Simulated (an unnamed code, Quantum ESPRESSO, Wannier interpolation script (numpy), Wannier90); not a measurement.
## Turning the moments of free-standing square Co monolayer, spacing 2.65 A

Aim: see how the Hall vector of free-standing square Co monolayer, spacing 2.65 A follows the direction of the moments.

Main program and level: unnamed code; PBE, plane waves, spinors with spin–orbit coupling; Wannier interpolation.

Most raw output is cut from this account.

### Step 1. The starting structure

The cell holds 1 atom: 1 Co. Cell: a = 2.650 Å, b = 2.650 Å, c = 14.000 Å, α = 90.0°, β = 90.0°, γ = 90.0°. model lattice. Vacuum lies along c.

 

### Step 2. The state with spin–orbit coupling, the unnamed code

Without spin–orbit coupling the anomalous Hall conductivity of a collinear magnet vanishes, so the run uses two-component states. It also sets the energy scale for the windows of the Wannier step. With the coupling on, the direction of the moments lowers the symmetry and decides which components may be finite. A path through the zone is solved too, as a test for the model.

Starting order: parallel moments, majority spin along (0.00, 0.00, 1.00).

Contents of input.yaml:

```yaml
crystal:
  lattice:
    - [2.65, 0.0, 0.0]
    - [0.0, 2.65, 0.0]
    - [0.0, 0.0, 14.0]
  atoms:
    - { symbol: Co, position: [0.0, 0.0, 0.5], spin: 2.0, spin_axis: [0.0, 0.0, 1.0] }
kpoints:
  mp_grid: { grid: [8, 8, 1] }
  band_path:
    path: [[0.0, 0.0, 0.0], [0.0, 0.5, 0.0], [0.5, 0.5, 0.0], [0.0, 0.0, 0.0]]
    npoints: 15
scf:
  occupations: { method: fermi_dirac, width: 0.05 }
  n_extra_bands: 11
  max_iter: 120
  lower_state_search: "off"
hamiltonian:
  xc: pbe
  pseudopotentials: { kind: nc_fr }
magnetization:
  noncollinear: true
  spin_orbit: true
basis:
  ecutwfc: 1040.0
output:
  write_bands: true
  eigenvalues: true
checkpoint:
  write: ck
```

Started as:

```
> dft run input.yaml --threads 4 --pin off --max-ram 9216MiB --backend cpu --events-out ev --progress --plain --runs-dir out
```

The job ended after 13 s (4 threads of AMD EPYC 9B14 (Zen 4), shared host; peak memory 1.1 GiB).

Numbers from this step:

* Fermi energy: -1.798 eV
* magnetization: 2.151 μB

The run ends ferromagnetic, in the typed pattern.

The cutoff lies under the one recommended for these potentials, to save time; total energies need not be converged at it.

### Step 3. Wannier functions

The dense sums are done on a tight-binding model made from this coarse mesh. The frozen window covers the Fermi energy, where the model has to be best; the outer window reaches high to give the trial orbitals states to project on.

Trial orbitals: Co 4s, Co 4p and Co 3d (18 spinor functions). The windows are counted from the Fermi energy of the run before: outer to 38.0 eV above it, frozen to 3.0 eV.

input.yaml, the sections that differ from step 2:

```yaml
kpoints:
  mp_grid: { grid: [8, 8, 1] }
checkpoint:
  read: ck
  post_process_only: true
output:
  wannier:
    kmesh: [5, 5, 1]
    projections:
      - { species: Co, l: s, shell: 4 }
      - { species: Co, l: p, shell: 4 }
      - { species: Co, l: d, shell: 3 }
    seedname: w
    disentanglement:
      window: [-6.61, 36.2]
      frozen_window: [-6.61, 1.2]
      conv_tol: 1.0e-07
      mix: 0.5
    minimise: true
    stability_check: false
    conv_tol: 1.0e-05
    max_iter: 1500
    write_tb: true
    ahc: { kmesh: [20, 20, 1], sigma_tolerance_s_per_cm: 50.0 }
# crystal, scf, hamiltonian, magnetization, basis: as in step 2
```

Wall time 85 s (4 threads); peak memory 3.1 GiB; 5.4 min of CPU time.

This step gave:

```yaml
gauge_invariant_spread: 13.00 Å²
total_spread: 16.48 Å²
line_searches_of_the_spread: 246
subspace_iterations: 70
```

The run warns that some states missed the solver's threshold; the test on the path below shows whether that reached the model.

### Step 4. Berry-phase sums

Now the model is summed over the zone. Several meshes show the convergence; the finer ones use the symmetry of the state to skip equivalent points.

A script picks the subspace from the projections, lowers the spread by a short descent, and takes spin and orbital operators from the orthonormalised projections. Pairs of states closer than 0.02 eV are damped in the spin and orbital sums (the key broadening serves the optics alone). Meshes are rounded to multiples of the Wannier mesh, and the results are averaged over the point group, which imposes its zeros and equalities. The tops of the windows are set anew from the energies on the Wannier mesh. The key l_leaves_out drops the listed p shells from the orbital operator. The cell holds 14.0 Å along the normal, vacuum included. Logs give S/cm of that cell; tables and results give the sheet's conductance, and components with a current or field along the normal have no meaning. The axis is that of the majority spin, which the programs print as a positive magnetization.

Contents of berry.in:

```
seed = w
model = projections
fermi_energy = -1.79762
temperature = 300
threads = 4
electrons = 9
moments = -0.000 0.000 2.082
meshes = 60 60 1  130 130 1  200 200 1
reduce_mesh = true
outer_window = -6.61 36.17
frozen_window = -6.61 1.20
subspace_iterations = 15
spread_steps = 150
start = atomic
l_leaves_out = 2  # p shells of the metals
broadening = 0.05
plane = -0.5 -0.5 -0.0  1 0 0  0 1 0
plane_points = 61
node_window = 0.2
node_mesh = 14
tight_binding_limit = true
bands_file = bands.tsv
path = 0 0 0  0 0.5 0  0.5 0.5 0  0 0 0
check_window = 1.5
```

Started as:

```
> python berry.py berry.in
```

The job ended after 4.8 s (4 threads; peak memory 0.23 GiB).

Counting electrons on the dense mesh moves the Fermi energy by +43 meV from the typed one; the mesh and smearing of the self-consistent run and the miss of the model all enter. All sums of the script use the moved value.

The model follows the run's bands within 1.5 eV of the Fermi energy to 23 meV r.m.s. and 174 meV at worst, inside the 50 and 400 meV that were set as limits.

On the meshes from coarse to fine the Hall conductance at 300 K reads 0.293, 0.296 and 0.294 e²/h. The last step changes it by under 1 %, so at the Fermi energy the sum has settled for this model.

On the meshes from coarse to fine the spin Hall component z:xy at 300 K reads 0.129, 0.124 and 0.126 (hbar/e) e²/h. The last step changes it by about 2 %, so at the Fermi energy the sum has settled for this model.

T = 300 K, mesh [200, 200, 1]. The anomalous Hall conductivity, xy by shift of the Fermi energy, zero at the neutral filling:

| shift of the Fermi energy (eV) | anomalous Hall conductivity, xy (e²/h) |
| --- | --- |
| -1.50 | -0.216 |
| -1.40 | -0.212 |
| -1.35 | -0.215 |
| -1.25 | -0.234 |
| -1.20 | -0.249 |
| -1.10 | -0.27 |
| -1.00 | -0.19 |
| -0.95 | -0.302 |
| -0.85 | -0.75 |
| -0.75 | -2.02 |
| -0.70 | -2.53 |
| -0.60 | -1.45 |
| -0.55 | -0.887 |
| -0.45 | -0.351 |
| -0.35 | -0.091 |
| -0.30 | 0.012 |
| -0.20 | 0.095 |
| -0.10 | 0.174 |
| -0.05 | 0.228 |
| 0.00 | 0.295 |
| 0.05 | 0.377 |
| 0.10 | 0.468 |
| 0.20 | 0.259 |
| 0.30 | -0.066 |
| 0.35 | 0.481 |
| 0.45 | 1.19 |
| 0.55 | 0.654 |
| 0.60 | 0.424 |
| 0.70 | 0.232 |
| 0.75 | 0.186 |
| 0.85 | 0.13 |
| 0.95 | 0.078 |
| 1.00 | -0.001 |
| 1.10 | 0.002 |
| 1.20 | 0.057 |
| 1.25 | 0.056 |
| 1.35 | 0.052 |
| 1.40 | 0.05 |
| 1.50 | 0.046 |

T = 300 K, mesh [200, 200, 1]. The spin Hall conductivity, z:xy by shift of the Fermi energy, zero at the neutral filling:

| shift of the Fermi energy (eV) | spin Hall conductivity, z:xy ((hbar/e) e²/h) |
| --- | --- |
| -1.50 | 0.027 |
| -1.35 | -0.005 |
| -1.20 | -0.044 |
| -1.05 | -0.147 |
| -0.95 | -0.248 |
| -0.80 | -0.627 |
| -0.65 | -1.07 |
| -0.50 | -0.237 |
| -0.35 | -0.077 |
| -0.20 | -0.001 |
| -0.05 | 0.093 |
| 0.00 | 0.126 |
| 0.05 | 0.164 |
| 0.20 | 0.08 |
| 0.35 | 0.199 |
| 0.50 | 0.557 |
| 0.65 | 0.174 |
| 0.80 | 0.096 |
| 0.95 | 0.068 |
| 1.05 | 0.088 |
| 1.20 | 0.044 |
| 1.35 | 0.038 |
| 1.50 | 0.033 |

### Step 5. Self-consistent run, the unnamed code

The moments are set along another axis, and the chain is run anew.

Starting order: parallel moments, majority spin along (1.00, 0.00, 0.00).

input.yaml, the sections that differ from step 3:

```yaml
crystal:
  lattice:
    - [2.65, 0.0, 0.0]
    - [0.0, 2.65, 0.0]
    - [0.0, 0.0, 14.0]
  atoms:
    - { symbol: Co, position: [0.0, 0.0, 0.5], spin: 2.0, spin_axis: [1.0, 0.0, 0.0] }
kpoints:
  mp_grid: { grid: [8, 8, 1] }
  band_path:
    path: [[0.0, 0.0, 0.0], [0.0, 0.5, 0.0], [0.5, 0.5, 0.0], [0.0, 0.0, 0.0]]
    npoints: 15
output:
  write_bands: true
  eigenvalues: true
checkpoint:
  write: ck
# scf, hamiltonian, magnetization, basis: as in step 3
```

Started as:

```
> dft run input.yaml --threads 4 --pin off --max-ram 9216MiB --backend cpu --events-out ev --progress --plain --runs-dir out
```

Run time: 16 s. Hardware: 4 threads; peak memory 1.2 GiB; 63 s of CPU time.

Read from the output:

```
Fermi energy  : -1.802 eV
magnetization : 2.152 μB
```

The run ends ferromagnetic, in the typed pattern.

### Step 6. The Wannier set

The Wannier step is made anew for this run.

Trial orbitals: Co 4s, Co 4p and Co 3d (18 spinor functions). The windows are counted from the Fermi energy of the run before: outer to 38.0 eV above it, frozen to 3.0 eV.

input.yaml, the sections that differ from step 5:

```yaml
kpoints:
  mp_grid: { grid: [8, 8, 1] }
checkpoint:
  read: ck
  post_process_only: true
output:
  wannier:
    kmesh: [5, 5, 1]
    projections:
      - { species: Co, l: s, shell: 4 }
      - { species: Co, l: p, shell: 4 }
      - { species: Co, l: d, shell: 3 }
    seedname: w
    disentanglement: { window: [-6.61, 36.2], frozen_window: [-6.61, 1.2] }
# crystal, scf, hamiltonian, magnetization, basis: as in step 5
```

Run time: 100 s. Hardware: 4 threads; peak memory 3.2 GiB.

The run warns that some states missed the solver's threshold; the test on the path below shows whether that reached the model.

The run wrote the overlaps, projections and energies for the next step.

### Step 7. Sums over the zone

The script again builds its own model from the overlaps and sums it.

berry.in, as its differences from that of step 4:

```diff
@@ -2,3 +2,3 @@
 model = projections
-fermi_energy = -1.79762
+fermi_energy = -1.80165
 temperature = 300
@@ -6,3 +6,3 @@
 electrons = 9
-moments = -0.000 0.000 2.082
+moments = 2.083 0.000 0.000
 meshes = 60 60 1  130 130 1  200 200 1
@@ -15,3 +15,3 @@
 l_leaves_out = 2  # p shells of the metals
-broadening = 0.05
+broadening = 0.1
 plane = -0.5 -0.5 -0.0  1 0 0  0 1 0
```

Started as:

```
> python berry.py berry.in
```

It took 5.9 s on 4 threads; peak memory 0.22 GiB; 14 s of CPU time.

Counting electrons on the dense mesh moves the Fermi energy by +46 meV from the typed one; the mesh and smearing of the self-consistent run and the miss of the model all enter. All sums of the script use the moved value.

The model follows the run's bands within 1.5 eV of the Fermi energy to 23 meV r.m.s. and 174 meV at worst, inside the 50 and 400 meV that were set as limits.

The magnetic point group allows no Hall current in the plane, so the Hall and Nernst sums vanish at every filling.

### Step 8. The runs together

| run | Hall conductance, xy (e²/h) | miss along the path near the Fermi energy, r.m.s. (eV) | core-minutes |
| --- | --- | --- | --- |
| spin along (0.00, 0.00, 1.00) | 0.294 | 0.0228 | 6.8 |
| spin along (1.00, 0.00, 0.00) | 0 | 0.0225 | 8.1 |

### Step 9. Results

```
Hall conductance, xy, spin along (0.00, 0.00, 1.00) : 0.294 e²/h
Hall conductance, xy, spin along (1.00, 0.00, 0.00) : 0 e²/h
```

In words: The sheet's Hall conductance is 0.294 e²/h with the spin along the normal and 0 e²/h with it in the plane, where the symmetry of this direction forbids it at every filling. Some of the Wannier steps also ran the program's own minimisation, which adds to their cost and isn't used in the sums. The free energy is lowest for spin along (1.00, 0.00, 0.00), by 1.1 meV a cell; on these meshes that difference is a rough guide at best. Only the intrinsic part is computed; wherever there are carriers, scattering adds side-jump and skew parts of either sign. The typed magnetic state was kept; it was not shown to be the lowest, and a real sample may order otherwise. The atoms were not relaxed.

[Logs and program files are shortened in this print: banners, set-up blocks, solver, clock and traceback lines can be left out without a mark of their own.]

[Logs are printed without paths, hosts, clocks, repeated set-up lines and the standing remarks that a program may print on its own settings, such as how far it seeks lower states.]

[Hosts, paths, dates, database ids (printed as entryN), source tags and the programs' standing remarks are cut or masked in the printed files.]

[Where a cell is said to come from a database of computed structures, the database is the Materials Project.]

[Lattice constants of own cells that a recipe calls measured were typed without a cited source.]

[This study's Quantum ESPRESSO runs used version 7.5.]
